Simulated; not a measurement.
# KRbHgO2 (built on the sites of a database entry of Rb2HgO2): from the cell to its phonons

Aim: the vibrations of KRbHgO2 (built on the sites of a database entry of Rb2HgO2), their spectra, and whether the structure is stable.

Method: DFT PBE+D3(BJ), scalar-relativistic, plane waves, PAW.

The structure was built from a prototype and need not be the compound's stable phase.

## (1) The starting structure

It takes space group I4mm (No. 107, tetragonal). The conventional cell has a = 4.031 Å, b = 4.031 Å, c = 13.867 Å, α = 90.00°, β = 90.00°, γ = 90.00°. Nearest to K lie 5 O at 2.69 to 2.88 Å. Nearest to Rb lie 5 O at 2.69 to 2.88 Å. Nearest to Hg lie 2 O at 1.92 Å. O has 1 Hg at 1.92 Å and 1 K at 2.69 Å and 4 Rb at 2.88 Å nearest. Nearest to O lie 1 Hg at 1.92 Å and 1 Rb at 2.69 Å and 4 K at 2.88 Å. Farther neighbours and most contacts between anions are not listed.

## (2) Rough relaxation

The start is far from rest, so a relaxation with loose tolerances brings it close first.

Contents of input.yaml:

```yaml
crystal:
  lattice:
    - [-2.01547, 2.01547, 6.93364]
    - [2.01547, -2.01547, 6.93364]
    - [2.01547, 2.01547, -6.93364]
  atoms:
    - { symbol: K, position: [0.333, 0.333, 0.0] }
    - { symbol: Rb, position: [0.667, 0.667, 0.0] }
    - { symbol: Hg, position: [0.0, 0.0, 0.0] }
    - { symbol: O, position: [0.1387, 0.1387, 0.0] }
    - { symbol: O, position: [0.8613, 0.8613, 0.0] }
kpoints:
  mp_grid: { grid: [8, 8, 8] }
hamiltonian:
  xc: pbe
  dispersion: d3bj
scf:
  occupations: { method: gaussian, width: 0.1 }
output:
  forces: true
  stress: true
  eigenvalues: true
relax:
  adjacent_minimum: "off"
  f_tol: 0.05
  max_steps: 80
  cell: { stress_tol: 0.5 }
```

Command:

```sh
$ dft run input.yaml --threads 8 --pin off --max-ram 14336MiB --backend cpu --events-out ev --progress --plain --runs-dir out
```

Numbers of over 12 decimals in the logs are rounded to 6 here.

What it wrote:

```text
The last accepted step is kept in <dir> (removed where the run ends without a failure and the disk answers)
[...]
cell:  # Å, volume = 115.2384 Å³
    - [-2.021102, 2.021102, 7.052784]
    - [2.021102, -2.021102, 7.052784]
    - [2.021102, 2.021102, -7.052784]
  atoms:
    - { symbol: K, position: [0.331880, 0.331880, 0] }
    - { symbol: Rb, position: [0.667381, 0.667381, 0] }
    - { symbol: Hg, position: [0.00021421, 0.00021421, 0] }
    - { symbol: O, position: [0.140524, 0.140524, 0] }
    - { symbol: O, position: [0.860000, 0.860000, 0] }
[key lines of the parts left out:]
SCF converged after 5 iterations
Free energy (F): -19754.750687 eV
Fermi energy:    6.779513 eV
P = ⅓ Tr σ = 0.0384 GPa (0.384 kbar)
```

It took 4.6 s on 8 threads of AMD EPYC 9R45, shared host; peak memory 0.68 GiB; 33 s of CPU time.

Step by step:

```tsv
step	energy less that of the first step (eV)	largest force component (eV/Å)	pressure (GPa)	volume (Å³)
1	0.0000	1.1942	2.57	112.66
2	-0.0570	0.2674	0.20	115.79
3	-0.0516	0.1949	-0.03	114.57
4	-0.0635	0.0097	-0.02	115.24
5*	-0.0673	0.0098	0.04	115.24
```

Relaxation steps marked * repeat the geometry before them on a plane-wave basis chosen anew for their cell, so energy and pressure can jump there. Relaxation step 3 was tried and not accepted.

Forces are held to the 8 operations that the run works with; a distortion that breaks them can't arise in this run.

```tsv
conventional cell, symmetrised	before	after	change
a (Å)	4.031	4.042	+0.3 %
b (Å)	4.031	4.042	+0.3 %
c (Å)	13.867	14.106	+1.7 %
volume (Å³/atom)	22.53	23.05	+2.3 %
```

The atoms that moved most (Å, as changes of fractional coordinates times the final cell):

```tsv
atom	dx	dy	dz	length
O4	0.000	0.000	0.026	0.026
O5	0.000	0.000	-0.018	0.018
K1	0.000	0.000	-0.016	0.016
Rb2	0.000	0.000	0.005	0.005
```

This step gave:

```
pressure           : 0.03843 GPa
gap on the k-mesh  : 2.205 eV
volume per atom    : 23.05 Å³
direct gap on mesh : 2.205 eV
```

In this step the volume went from 22.53 to 23.05 Å³/atom.

## (3) Bringing the structure to rest

The cell and atoms are relaxed, since residual forces and stress would shift the frequencies.

Contents of input.yaml:

```yaml
crystal:
  lattice:
    - [-2.0211021302, 2.0211021302, 7.052784416]
    - [2.0211021302, -2.0211021302, 7.052784416]
    - [2.0211021302, 2.0211021302, -7.052784416]
  atoms:
    - { symbol: K, position: [0.3318802215, 0.3318802215, 0.0] }
    - { symbol: Rb, position: [0.6673813742, 0.6673813742, 0.0] }
    - { symbol: Hg, position: [0.0002142103, 0.0002142103, 0.0] }
    - { symbol: O, position: [0.1405243731, 0.1405243731, 0.0] }
    - { symbol: O, position: [0.8599998209, 0.8599998209, 0.0] }
kpoints:
  mp_grid: { grid: [8, 8, 8] }
hamiltonian:
  xc: pbe
  dispersion: d3bj
scf:
  occupations: { method: gaussian, width: 0.02 }
output:
  forces: true
  stress: true
  eigenvalues: true
  write_density: true
  write_potential: true
  elf: true
  volumetric_format: npy
relax:
  adjacent_minimum: "off"
  f_tol: 0.005
  max_steps: 80
  cell: { stress_tol: 0.05 }
```

What it wrote:

```text
[...]
Crystal: 5 atoms, lattice volume = 115.238 Å³
Basis set: ecut = 420 eV, 2251 PW (Γ), FFT grids on a1−a2, a2, a1+a3, exchange–correlation on 80×108×60 points (8 copies of the dense FFT grid, shifted against one another)
Bands: 30, of which v1, the nominal top of the filled ones, is band 25 counted from 1 (24 counted from 0)
Symmetry: 8 space group operations
[...]
k-points: 59 of 512 (time reversal used)
[...]
SCF iter   1: F=—  HF=-19754.746992 eV  |F-HF|=—  |Δ(HF+E_count)|=         —  Δρ=1.06e-3  dr2=4.47e-4  ethr=1.77e-3  ⟨swp⟩=7.6  Hψ=7963  notcnv=0
[...]
SCF iter   7: F=-19754.750687 eV  HF=-19754.750687 eV  |F-HF|=5.19e-8  |Δ(HF+E_count)|=   1.27e-6  Δρ=4.94e-6  dr2=3.69e-8  ethr=2.00e-10  ⟨swp⟩=11.1  Hψ=14046  notcnv=0
SCF 1 converged in 7 iterations: F = -19754.750687 eV  dr2 = 3.69e-8
[...]
relax step   1: F+E_penalty+E_count = -19754.75068664 eV  Δ(F+E_penalty+E_count) = +0.000e0 eV  max|allowed force component| = 9.917e-3 eV/Å  Δτ_max = 0.0000 Å  P = +0.038 GPa  Ω = 115.238 Å³  (7 SCF iters, dr2 threshold 1.00e-7 eV, accepted)
Crystal: 5 atoms, lattice volume = 115.411 Å³
[...]
SCF iter   7: F=-19754.750357 eV  HF=-19754.750357 eV  |F-HF|=2.44e-8  |Δ(HF+E_count)|=   2.74e-7  Δρ=3.06e-6  dr2=1.26e-8  ethr=1.68e-10  ⟨swp⟩=10.4  Hψ=13152  notcnv=0
SCF 2 converged in 7 iterations: F = -19754.750357 eV  dr2 = 1.26e-8
relax step   2: F+E_penalty+E_count = -19754.75035691 eV  Δ(F+E_penalty+E_count) = +3.297e-4 eV  max|allowed force component| = 3.822e-2 eV/Å  Δτ_max = 0.0168 Å  P = -0.029 GPa  Ω = 115.411 Å³  energy of the carried Pulay correction = -2.394e-4 eV  (7 SCF iters, dr2 threshold 8.41e-8 eV, rejected (line search))
Crystal: 5 atoms, lattice volume = 115.288 Å³
[...]
SCF iter  10: F=-19754.750884 eV  HF=-19754.750884 eV  |F-HF|=1.82e-11  |Δ(HF+E_count)|=  4.00e-10  Δρ=1.16e-7  dr2=1.93e-11  ethr=1.00e-12  ⟨swp⟩=6.6  Hψ=8502  notcnv=0
the search or the solves at the SCF's close seem to have found levels that the self-consistency loop had missed (the run counts 2). By its estimate they hold under 1e-12 electrons; where the run keeps them, the occupations were computed again with them
SCF 3 converged in 10 iterations: F = -19754.750884 eV  dr2 = 1.93e-11
relax step   3: F+E_penalty+E_count = -19754.75088393 eV  Δ(F+E_penalty+E_count) = -1.973e-4 eV  max|allowed force component| = 1.816e-2 eV/Å  Δτ_max = 0.0070 Å  P = +0.001 GPa  Ω = 115.288 Å³  energy of the carried Pulay correction = -6.893e-5 eV  (10 SCF iters, accepted)
[...]
relax step   4: F+E_penalty+E_count = -19754.75105214 eV  Δ(F+E_penalty+E_count) = -1.682e-4 eV  max|allowed force component| = 6.230e-3 eV/Å  Δτ_max = 0.0031 Å  P = -0.004 GPa  Ω = 115.212 Å³  energy of the carried Pulay correction = +3.637e-5 eV  (7 SCF iters, dr2 threshold 2.06e-8 eV, accepted)
[...]
relax step   5: F+E_penalty+E_count = -19754.75108653 eV  Δ(F+E_penalty+E_count) = -3.439e-5 eV  max|allowed force component| = 2.846e-3 eV/Å  Δτ_max = 0.0011 Å  P = -0.000 GPa  Ω = 115.193 Å³  energy of the carried Pulay correction = +6.259e-5 eV  (6 SCF iters, dr2 threshold 2.43e-9 eV, accepted)
Basis set: ecut = 420 eV, 2251 PW (Γ), FFT grids on a1−a2, a2, a1+a3, exchange–correlation on 80×108×54 points (8 copies of the dense FFT grid, shifted against one another)
[...]
SCF iter   1: F=—  HF=-19754.750906 eV  |F-HF|=—  |Δ(HF+E_count)|=         —  Δρ=4.49e-5  dr2=8.56e-8  ethr=2.53e-7  ⟨swp⟩=3.3  Hψ=12893  notcnv=0
eigensolver tolerance schedule: the retry pair's looser diagonalisation over-reported the residual by 1474.66 of it (diagonalisation noise at 0.14 of the residual, at the tolerance the schedule requests for it); recorded, not acted on — ethr = c·dr2/N_el stays at c = 1.0e-1
[...]
SCF iter   2: F=—  HF=-19754.750928 eV  |F-HF|=—  |Δ(HF+E_count)|=   2.14e-5  Δρ=2.27e-5  dr2=2.62e-8  ethr=1.71e-10  ⟨swp⟩=3.1  Hψ=3762  notcnv=0
[...]
SCF iter   6: F=-19754.750947 eV  HF=-19754.750947 eV  |F-HF|=6.91e-11  |Δ(HF+E_count)|=  1.02e-10  Δρ=1.98e-7  dr2=4.79e-11  ethr=1.00e-12  ⟨swp⟩=6.2  Hψ=8314  notcnv=0
SCF 6 converged in 6 iterations: F = -19754.750947 eV  dr2 = 4.79e-11
relax step   6: F+E_penalty+E_count = -19754.75094744 eV  Δ(F+E_penalty+E_count) = +1.391e-4 eV  max|allowed force component| = 2.849e-3 eV/Å  Δτ_max = 0.0000 Å  P = -0.003 GPa  Ω = 115.193 Å³  stress off target by 1.91e-2 GPa  SCF on the basis re-selected at this cell (its energy is not comparable with the rows above)  (6 SCF iters)
basis re-selected at this cell: Δ(F+E_penalty+E_count) = +1.391e-4 eV, ΔP = -0.002 GPa vs the last step (what re-selecting the basis moved, of the pressure what is left beyond the Pulay correction that the steps carried, after the strain that the cell walked since its last selection, with what the two solves' SCF thresholds leave and, on support functions, any second-order correction that the steps lacked; it is no measure of the basis error at this ecutwfc). The dense FFT grid was sized anew with the basis: this SCF ran on 40×54×27 points, the steps before it on 40×54×30, so part of this shift can come from that change (see relax.cell in the input reference). [rest of the remark cut]
SCF converged after 6 iterations
Free energy (F): -19754.750947 eV
[...]
Internal energy: -19754.750947 eV  (E = F + TS)
E sigma→0 (E₀):  -19754.750947 eV
Fermi energy:    6.780492 eV
[...]
--- Forces (eV/Å), atoms counted from 1 ---
  atom   1  K     -0.00000000    -0.00000000    -0.00015689
  atom   2  Rb     0.00000000    -0.00000000    -0.00170575
  atom   3  Hg    -0.00000000     0.00000000    -0.00284924
  atom   4  O     -0.00000000     0.00000000     0.00191909
  atom   5  O     -0.00000000     0.00000000     0.00279009
  max |Σ_I F_I| component: 2.71e-6 eV/Å
--- Stress (GPa, compression-positive) ---
        0.005362       0.000000      -0.000000
        0.000000       0.005362       0.000000
       -0.000000       0.000000      -0.019077
  P = ⅓ Tr σ = -0.0028 GPa (-0.028 kbar)
--- Band table (eV; the first three rows and the last of 59) ---
  k-point 0: bands = [... 21 lower, 4.7885, 4.7885, 5.6828, 5.6828, 7.8780, 11.0927, 11.6474, 11.7225, ... 1 higher]
  k-point 1: bands = [... 21 lower, 4.5263, 4.7195, 5.4623, 5.6430, 8.0432, 11.5038, 11.5139, 11.6473, ... 1 higher]
  k-point 2: bands = [... 21 lower, 4.2841, 4.5673, 5.2293, 5.5834, 8.2580, 10.3167, 11.1711, 12.1696, ... 1 higher]
  k-point 58: bands = [... 21 lower, 4.8665, 4.8665, 5.6332, 5.6332, 8.8811, 9.8715, 11.0393, 12.0535, ... 1 higher]
--- Relaxed structure (5 steps of the walk, 4 accepted, 1 SCFs on fresh bases) ---
[...]
cell:  # Å, volume = 115.1932 Å³
    - [-2.017325, 2.017325, 7.076450]
    - [2.017325, -2.017325, 7.076450]
    - [2.017325, 2.017325, -7.076450]
  atoms:
    - { symbol: K, position: [0.332088, 0.332088, 0] }
    - { symbol: Rb, position: [0.667899, 0.667899, 0] }
    - { symbol: Hg, position: [6.315931584416139e-6, 6.315931584416139e-6, 0] }
    - { symbol: O, position: [0.139861, 0.139861, 0] }
    - { symbol: O, position: [0.860146, 0.860146, 0] }
```

Run time: 6.5 s. Hardware: 8 threads; peak memory 0.7 GiB; 47 s of CPU time.

Step by step:

```tsv
step	energy less that of the first step (eV)	largest force component (eV/Å)	pressure (GPa)	volume (Å³)
1	0.0000	0.0099	0.04	115.24
2	0.0003	0.0382	-0.03	115.41
3	-0.0002	0.0182	0.00	115.29
4	-0.0004	0.0062	0.00	115.21
5	-0.0004	0.0028	0.00	115.19
6*	-0.0003	0.0028	0.00	115.19
```

Relaxation steps marked * repeat the geometry before them on a plane-wave basis chosen anew for their cell, so energy and pressure can jump there. Relaxation step 2 was tried and not accepted.

Forces are held to the 8 operations that the run works with; a distortion that breaks them can't arise in this run.

```tsv
conventional cell, symmetrised	before	after	change
a (Å)	4.042	4.035	-0.2 %
b (Å)	4.042	4.035	-0.2 %
c (Å)	14.106	14.153	+0.3 %
volume (Å³/atom)	23.05	23.04	-0.0 %
```

The relaxed structure:

```xyz
5
Lattice="-2.0173 2.0173 7.0764 2.0173 -2.0173 7.0764 2.0173 2.0173 -7.0764" Properties=species:S:1:pos:R:3 pbc="T T T"
K     0.0000    0.0000    4.7000
Rb    0.0000    0.0000    9.4527
Hg    0.0000    0.0000    0.0001
O     0.0000    0.0000    1.9794
O     0.0000    0.0000   12.1736
```

Numbers from this step:

| Property | Result |
| --- | --- |
| pressure | -0.002784 GPa |
| gap on the k-mesh | 2.195 eV |
| volume per atom | 23.04 Å³ |
| direct gap on mesh | 2.195 eV |

Electrostatic potential energy in the ac plane of the conventional cell at fractional y = 0.000, with atoms of K and Rb and Hg and O within 0.2 Å of it. With pseudopotentials it is smooth inside the atoms' cores, unlike the true potential.

Ten even steps from '_' (-44 eV) to '@' (11 eV), each cell a mean:
```
__..::**%%@@@@@@@@@@%%++..__
++**%%@@@@@@@@@@@@@@@@%%##**
::==%%@@@@@@@@@@@@@@@@@@**--
__::##@@@@@@@@@@@@@@@@@@++..
##%%@@@@@@@@@@@@@@@@@@@@@@%%
@@@@@@@@@@@@@@@@@@@@@@@@@@@@
--==##%%@@@@@@@@@@@@%%%%**==
____..**%%@@@@@@@@@@%%==____
____--##%%@@@@@@@@@@%%++..__
**##%%%%@@@@@@@@@@@@@@%%##**
@@@@@@@@@@@@@@@@@@@@@@@@@@@@
@@@@@@@@@@@@@@@@@@@@@@@@@@@@
@@@@@@@@@@@@@@@@@@@@@@@@@@@@
@@@@@@@@@@@@@@@@@@@@@@@@@@@@
++**##%%@@@@@@@@@@@@@@%%##**
__..==##@@@@@@@@@@@@%%**::__
..::==##@@@@@@@@@@@@%%**--..
####%%@@@@@@@@@@@@@@@@%%%%##
@@@@@@@@@@@@@@@@@@@@@@@@@@@@
++##@@@@@@@@@@@@@@@@@@@@%%**
__::**@@@@@@@@@@@@@@@@@@==..
==**%%@@@@@@@@@@@@@@@@@@##++
--==**%%@@@@@@@@@@@@@@##++==
____::**%%@@@@@@@@@@%%==..__
```
Columns run along a (4.0 Å; values clipped at the 3rd and 97th percentile), rows up along c (14.2 Å), edges of the conventional cell, whose origin can differ from the input's. Atoms in or near the plane, at fractional coordinates: K at (0.00, 0.33), Rb at (0.00, 0.67), Hg at (0.00, 0.00), O at (0.00, 0.14), O at (0.00, 0.86).

Valence density in the ac plane of the conventional cell at fractional y = 0.000, with atoms of K and Rb and Hg and O within 0.2 Å of it. It is the smooth field of the valence electrons, not physical close to the nuclei.

Ten steps, logarithmic in the rise over the least value, from '_' (0 e/Å³) to '@' (14 e/Å³), each cell a mean:
```
@@%%##==::..______..::++##@@
++==--::..__________..::==++
##**==::..__________..--++**
%%##++::..__________..--**##
==--::..______________::--==
......__________________....
++==--::..__________..--====
++++++==::________..::==++++
++++++--..________..::==++++
==--::..______________::----
____________________________
____________________________
____________________________
____________________________
++==--..______________::--==
####++--..__________::==**##
##**++--..__________..==****
==--::..______________..::--
......__________________....
**++--..____________..::==++
%%##++--..__________..==**%%
**++--::..__________..::==++
****==::..__________..--++**
@@@@##==::..______..--**%%@@
```
Columns run along a (4.0 Å), rows up along c (14.2 Å), edges of the conventional cell, whose origin can differ from the input's. Atoms in or near the plane, at fractional coordinates: K at (0.00, 0.33), Rb at (0.00, 0.67), Hg at (0.00, 0.00), O at (0.00, 0.14), O at (0.00, 0.86).

ELF in the ac plane of the conventional cell at fractional y = 0.000, with atoms of K and Rb and Hg and O within 0.2 Å of it. It is the smooth field of the valence electrons, not physical close to the nuclei.

Ten even steps from '0' (0.00) to '9' (0.86), each cell a mean:
```
65543200133456
44322100012334
67763100024787
68985100036997
77642000013567
22110000000122
88863000014789
36996100038995
68984000026997
98741000002589
22100000000012
00000000000000
00000000000000
22000000000012
98730000001579
89982000005999
89972000005899
66420000001356
22210000000122
88863000014788
58984100026997
67642100013567
43322100012334
76543210134556
```
Columns run along a (4.0 Å), rows up along c (14.2 Å), edges of the conventional cell, whose origin can differ from the input's. Atoms in or near the plane, at fractional coordinates: K at (0.00, 0.33), Rb at (0.00, 0.67), Hg at (0.00, 0.00), O at (0.00, 0.14), O at (0.00, 0.86).

In this step the volume went from 23.05 to 23.04 Å³/atom.

## (4) Tight relaxation

Phonons need a cell at rest on their own settings, so the relaxation is repeated with tight tolerances on forces and stress, using the mesh and the filling of the phonon run that follows.

Contents of input.yaml:

```yaml
crystal:
  lattice:
    - [-2.0173246433, 2.0173246433, 7.0764495403]
    - [2.0173246433, -2.0173246433, 7.0764495403]
    - [2.0173246433, 2.0173246433, -7.0764495403]
  atoms:
    - { symbol: K, position: [0.3320883391, 0.3320883391, 0.0] }
    - { symbol: Rb, position: [0.6678986867, 0.6678986867, 0.0] }
    - { symbol: Hg, position: [6.3159e-06, 6.3159e-06, 0.0] }
    - { symbol: O, position: [0.1398605962, 0.1398605962, 0.0] }
    - { symbol: O, position: [0.8601460621, 0.8601460621, 0.0] }
kpoints:
  mp_grid: { grid: [8, 8, 8] }
hamiltonian:
  xc: pbe
  dispersion: d3bj
scf:
  occupations: { method: fixed }
output:
  forces: true
  stress: true
  eigenvalues: true
relax:
  adjacent_minimum: "off"
  f_tol: 0.001
  max_steps: 60
  cell: { stress_tol: 0.01 }
```

What it wrote:

```text
[...]
Crystal: 5 atoms, lattice volume = 115.193 Å³
Basis set: ecut = 420 eV, 2251 PW (Γ), FFT grids on a1+a3, a2+a3, a3, exchange–correlation on 54×54×108 points (8 copies of the dense FFT grid, shifted against one another)
Bands: 30, of which v1, the nominal top of the filled ones, is band 25 counted from 1 (24 counted from 0)
Symmetry: 8 space group operations
[...]
cell:  # Å, volume = 115.2082 Å³
    - [-2.017806, 2.017806, 7.073994]
    - [2.017806, -2.017806, 7.073994]
    - [2.017806, 2.017806, -7.073994]
  atoms:
    - { symbol: K, position: [0.332079, 0.332079, 0] }
    - { symbol: Rb, position: [0.667830, 0.667830, -1.5794800706905685e-19] }
    - { symbol: Hg, position: [2.504327191635566e-5, 2.5043271916355674e-5, 0] }
    - { symbol: O, position: [0.139931, 0.139931, 0] }
    - { symbol: O, position: [0.860135, 0.860135, -1.5120220211794743e-19] }
[key lines of the parts left out:]
SCF converged after 7 iterations
Free energy (F): -19754.750952 eV
Fermi energy:    5.681192 eV
P = ⅓ Tr σ = -0.0004 GPa (-0.004 kbar)
```

The job ended after 7.9 s (8 threads; peak memory 0.69 GiB; 56 s of CPU time).

Little changed from the start: no atom moved by 0.005 Å and no cell edge by 0.1 %.

Numbers from this step:

* pressure: -4.16e-4 GPa
* gap on the k-mesh: 2.196 eV
* direct gap on mesh: 2.196 eV

The largest force component left is 0.31 meV/Å and the pressure is 0.000 GPa, within the tolerances set. The cell now holds 23.04 Å³/atom.

(Continued in part 2 of 3.)

[Logs are printed without paths, hosts, clocks, repeated set-up lines and the standing remarks that a program may print on its own settings, such as how far it seeks lower states.]

[Hosts, paths, dates, database ids (printed as entryN), source tags and the programs' standing remarks are cut or masked in the printed files.]
